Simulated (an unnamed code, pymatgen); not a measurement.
# CaBeSb: how the pattern answers vacancies on the Be site 3

Space group P6_3/mmc (no. 194), a = 4.1197 Å, c = 8.7806 Å.

| site | atom | x | y | z |
| --- | --- | --- | --- | --- |
| 2c | Sb | 2/3 | 1/3 | 3/4 |
| 2a | Ca | 0 | 0 | 1/2 |
| 2d | Be | 2/3 | 1/3 | 1/4 |

A made-up structure: cell and coordinates come from a PBEsol relaxation of a made-up starting structure.

Calculated pattern (pymatgen): kinematic powder X-ray diffraction, neutral independent atoms without anomalous dispersion, Lorentz-polarisation factor of an unpolarised beam without monochromator, isotropic B of 0.86 Å² (Sb), 1.2 Å² (Ca) and 1.61 Å² (Be).

Radiation: Mo Kα (mean) X-rays, λ = 0.71073 Å; lines of intensity 0.1 or more. Sites are counted in the order of the table. The series: vacancies on the Be site 3. At x = 0.2 the mixed sites hold 0.8 Be (multiplicity 2), and the other members scale with x.

The cell is held, so positions stay and only intensities move (strongest line of each pattern = 100).

```
2θ (°)  hkl  x = 0    0.1   0.15    0.2
  9.29  002   24.5   23.8   23.4   23.1
 11.43  100    2.7    2.5    2.5    2.4
 12.34  101  100.0  100.0  100.0  100.0
 14.75  102   71.7   70.4   69.8   69.2
 18.07  103   36.5   36.4   36.4   36.4
 18.63  004   15.7   15.4   15.2   15.1
 19.87  110   38.7   38.0   37.6   37.3
 21.91  104    1.1    1.1    1.1    1.1
 21.97  112   15.4   15.0   14.8   14.7
 22.98  200    0.5    0.5    0.5    0.5
 23.46  201   16.7   16.6   16.6   16.6
 24.83  202   14.4   14.2   14.0   13.9
 26.07  105   11.8   11.8   11.8   11.8
 26.98  203   10.5   10.5   10.5   10.5
 27.37  114   27.0   26.5   26.3   26.1
 28.11  006    1.2    1.2    1.1    1.1
 29.75  204    0.5    0.5    0.5    0.5
```

Among lines that reach an intensity of 2 and stay in both lists, at x = 0.2 100 falls most (2.7 to 2.4). Each list is scaled to its own strongest line, so a change of that line moves all others; ratios of lines are what counts. These lines move by under 10 %, so this radiation hardly sees the change.

The same ends with neutrons of λ = 2.52 Å (isotropic B of 0.28 Å² (Sb), 0.55 Å² (Ca) and 0.74 Å² (Be)), 2θ from 0° to 80°, the lines of either list (24 at most); a dash means under 0.1:

```csv
2θ (°),hkl,x = 0,0.2
33.36,002,23.1,17.9
41.36,100,2.4,1.0
44.82,101,3.7,0.3
54.14,102,100.0,100.0
67.67,103,1.8,0.1
70.06,004,28.1,27.1
75.42,110,76.2,73.4
```

Wall times in the study that this comes from, which may hold more runs than are used here (CaBeSb), all on 4 threads of Arm Neoverse V2, shared host:

| program | run | level | atoms | k-mesh | cutoff | runs | wall time |
| --- | --- | --- | --- | --- | --- | --- | --- |
| pymatgen | X-ray powder pattern | – | – | – | – | 4 | 1.2 s each |
| pymatgen | neutron powder pattern | – | – | – | – | 2 | 1.2 s each |
| unnamed code | cell relaxation | PBEsol | 6 | 7×7×4 | 420 eV | 1 | 12 s |

[Logs are printed without paths, hosts, clocks, repeated set-up lines and the standing remarks that a program may print on its own settings, such as how far it seeks lower states.]

[A formula made up here can match a known compound.]
